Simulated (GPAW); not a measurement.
# Screening of a field by BiCl3 monolayer, part 2 of 2

Wanted: the out-of-plane polarisability of BiCl3 monolayer.

GPAW 26.7.0; GPAW, PAW setups; layer in a repeated cell with vacuum, relaxation of atoms and in-plane cell (the session's first sound run).

So far. Step 8 (In a field): The dipole is now 0.102 e Å, against -4.2e-4 in the run without a field. Step 9 (Field on): The dipole is now 0.204 e Å, against -4.2e-4 in the run without a field.

**10. Field on**

Level of this step: GPAW, PAW setups; slab in vacuum (GPAW).

run.py reads:

```python
import json
import numpy as np
from ase import Atoms
from gpaw import GPAW, PW
from gpaw.external import ConstantElectricField

slab = Atoms(
    ['Cl', 'Cl', 'Cl', 'Bi', 'Bi', 'Cl', 'Cl', 'Cl'],
    positions=[
        [4.50103, 0.00000, 9.00000],
        [-2.25051, 3.89801, 9.00000],
        [1.31384, 2.27563, 9.00000],
        [0.00000, 4.11577, 10.56874],
        [3.56435, 2.05788, 10.56874],
        [2.62768, -0.00000, 12.13748],
        [-1.31384, 2.27563, 12.13748],
        [2.25051, 3.89801, 12.13748]],
    cell=[[7.12871, 0.0, 0.0], [-3.56435, 6.17364, 0.0], [0.0, 0.0, 21.1375]],
    pbc=[True, True, False])

slab.calc = GPAW(mode=PW(400), xc='PBE', kpts={'size': (6, 6, 1), 'gamma': True},
                 occupations={'name': 'fermi-dirac', 'width': 0.05}, nbands='160%',
                 convergence={'density': 1e-05}, maxiter=200,
                 poissonsolver={'dipolelayer': 'xy'},
                 external=ConstantElectricField(0.3, [0, 0, 1]),
                 symmetry={'tolerance': 1e-3}, txt='slab.txt')
result = {}
energy = slab.get_potential_energy()
fermi = slab.calc.get_fermi_level()
v = slab.calc.get_electrostatic_potential().mean((0, 1)) - fermi
n = slab.calc.get_pseudo_density().mean((0, 1))
L = slab.cell[2, 2]
z = np.arange(len(v)) * L / len(v)
low, high = slab.positions[:, 2].min(), slab.positions[:, 2].max()
below, above = np.interp([low - 6.8, high + 6.8], z, v)
slopes = [np.interp(x, z, np.gradient(v, z)) for x in (low - 6.8, high + 6.8)]
eps = np.array([[slab.calc.get_eigenvalues(k, s) for k in range(len(slab.calc.get_ibz_k_points()))]
                for s in range(slab.calc.get_number_of_spins())]) - fermi
top, bottom = eps[eps < 0].max(), eps[eps > 0].min()
dipole = slab.get_dipole_moment()[2]
print(f'energy {energy:.4f} eV, Fermi level {fermi:.4f} eV, dipole {dipole:.5f} e A')
print(f'potential 6.8 A off the faces, from the Fermi level: lower {below:.4f} eV, upper {above:.4f} eV')
print(f'slope of the potential there: lower {slopes[0]:.5f}, upper {slopes[1]:.5f} eV/A')
print(f'nearest levels on the mesh: {top:.4f} and {bottom:.4f} eV')
print('magnetic moment', round(slab.get_magnetic_moment(), 3))
result.update(energy=energy, fermi=fermi, dipole=dipole, below=below, above=above, slopes=slopes, edges=[top, bottom],
              z=z.tolist(), v=v.tolist(), n=n.tolist(), positions=slab.positions.tolist(),
              forces=slab.get_forces(apply_constraint=False).tolist(), moments=slab.get_magnetic_moments().tolist())
json.dump(result, open('result.json', 'w'))
```

The run is started by

```console
$ OMP_NUM_THREADS=1 OPENBLAS_NUM_THREADS=1 python run.py
```

The program printed:

```text
energy -27.9434 eV, Fermi level -3.4147 eV, dipole 0.30547 e A
potential 6.8 A off the faces, from the Fermi level: lower 6.2828 eV, upper 5.0269 eV
slope of the potential there: lower -0.00001, upper 0.00001 eV/A
nearest levels on the mesh: -2.1349 and 1.2105 eV
magnetic moment 0.0
```

It took 8 min on 1 thread of Arm Neoverse V1, shared host; peak memory 0.77 GiB.

Table of electrostatic potential energy of an electron (without an applied field's), less the Fermi level, planar mean by z:

z (Å), electrostatic potential energy of an electron (without an applied field's), less the Fermi level, planar mean (eV) and a bar from the least value:
```
      0.0       5.65 #############################
      0.5       6.28 ##############################
      1.0       6.28 ##############################
      1.5       6.28 ##############################
      2.0       6.28 ##############################
      2.5       6.28 ##############################
      3.0       6.28 ##############################
      3.5       6.28 ##############################
      4.0       6.28 ##############################
      4.5       6.28 ##############################
      5.0       6.28 ##############################
      5.5       6.28 ##############################
      6.0       6.28 ##############################
      6.5       6.27 ##############################
      7.0       6.24 ##############################
      7.5       6.06 ##############################
      8.0       5.14 ############################
      8.5       0.51 ###################
      9.0      -8.81 
      9.5      -2.12 #############
     10.0      -2.84 ############
     10.5      -8.55 #
     11.0      -4.77 ########
     11.5      -1.68 ##############
     12.0      -8.72 
     12.5      -3.21 ###########
     13.0       3.35 ########################
     13.5       4.73 ###########################
     14.0       4.97 ###########################
     14.5       5.02 ###########################
     15.0       5.03 ###########################
     15.5       5.03 ############################
     16.0       5.03 ############################
     16.5       5.03 ############################
     17.0       5.03 ############################
     17.5       5.03 ############################
     18.0       5.03 ############################
     18.5       5.03 ############################
     19.0       5.03 ############################
     19.5       5.03 ############################
     20.0       5.03 ############################
     20.5       5.03 ############################
     21.0       5.40 ############################
```

The dipole is now 0.305 e Å, against -4.2e-4 in the run without a field.

**11. The series**

The members are put on one axis.

This step: induced dipole against applied field (GPAW 26.7.0).

Dipole along the normal against field:

```tsv
field (V/Å)	dipole along the normal (e·Å)
-0.200	-0.204
-0.100	-0.102
-0.050	-0.0509
0.000	-4.2e-4
0.050	0.0509
0.100	0.102
0.200	0.204
0.300	0.305
```

**12. A changed run**

One more run, with changed settings.

This step: GPAW, PAW setups; slab in vacuum (GPAW 26.7.0).

run.py: that of step 10 with these lines changed.

```diff
@@ -3,4 +3,3 @@
 from ase import Atoms
-from gpaw import GPAW, PW
-from gpaw.external import ConstantElectricField
+from gpaw import GPAW
 
@@ -20,7 +19,6 @@
 
-slab.calc = GPAW(mode=PW(400), xc='PBE', kpts={'size': (6, 6, 1), 'gamma': True},
+slab.calc = GPAW(mode='fd', h=0.4, xc='PBE', kpts={'size': (6, 6, 1), 'gamma': True},
                  occupations={'name': 'fermi-dirac', 'width': 0.05}, nbands='160%',
-                 convergence={'density': 1e-05}, maxiter=200,
+                 convergence={'density': 1e-05}, maxiter=100,
                  poissonsolver={'dipolelayer': 'xy'},
-                 external=ConstantElectricField(0.3, [0, 0, 1]),
                  symmetry={'tolerance': 1e-3}, txt='slab.txt')
```

The program printed:

```text
energy -14.7827 eV, Fermi level -5.4081 eV, dipole -0.00049 e A
potential 6.8 A off the faces, from the Fermi level: lower 5.4069 eV, upper 5.4093 eV
slope of the potential there: lower -0.00000, upper 0.00000 eV/A
nearest levels on the mesh: -2.1495 and 1.0729 eV
magnetic moment 0.0
```

Wall time 62 s (1 thread); peak memory 0.27 GiB.

The run finished. A setting was moved off its sound value on purpose, so it serves as a test and not as the result.

The fault put into the input: a grid far too coarse (mode = "fd" and h = 0.4).

The two runs compared:

```tsv
quantity	this run	sound run	difference
upper work function (eV)	5.4093	5.4641	-0.0548
lower work function (eV)	5.4069	5.4616	-0.0548
upper ionisation energy (eV)	7.5588	7.7886	-0.230
```

One result that differs is the upper ionisation energy, 7.56 eV against 7.79 eV.

**13. Summary of results**

```
work function, both faces (Fermi level placed in the gap by the smearing)        : 5.46 eV
ionisation energy from the upper face (highest filled level on the mesh)         : 7.79 eV
electron affinity from the upper face (lowest empty Kohn-Sham level on the mesh) : 4.44 eV
dipole along the normal                                                          : -4.2e-4 e Å
induced dipole per field                                                         : 1.02 e Å per V/Å
out-of-plane polarisability per area, α/(ε0 A)                                   : 4.19 Å
```

**Reading.** The field induces 1.02 e Å per V/Å, a polarisable thickness α/(ε0 A) of 4.19 Å beside 3.14 Å between the outermost nuclei. A perfect conductor would give the distance between its two image planes; a dielectric of thickness t gives t(1 - 1/ε). The levels nearest the Fermi level on the mesh lie 3.35 eV apart, so the slab is gapped there: the smearing puts the Fermi level inside the gap, and from either face the ionisation energy is the work function plus 2.3 eV. Both are Kohn-Sham levels on the mesh, and semilocal gaps are too small, so the affinity tends to come out too large and the ionisation energy too small. The induced dipole is linear in the field over this range. The starting lattice was a guess from atomic radii; the relaxation moved it by 15 %. With elements this heavy, spin-orbit coupling can move band edges by tenths of an eV. The small printed dipole stands for a step of 1.7 meV from the lower to the upper face, and the probes find 2.5 meV; values this small are near the numerical noise of both. The layer's cell and atoms come from the relaxation; spin-orbit coupling and temperature are left out.

[Logs are printed without paths, hosts, clocks, repeated set-up lines and the standing remarks that a program may print on its own settings, such as how far it seeks lower states.]

[Hosts, paths, dates, database ids (printed as entryN), source tags and the programs' standing remarks are cut or masked in the printed files.]
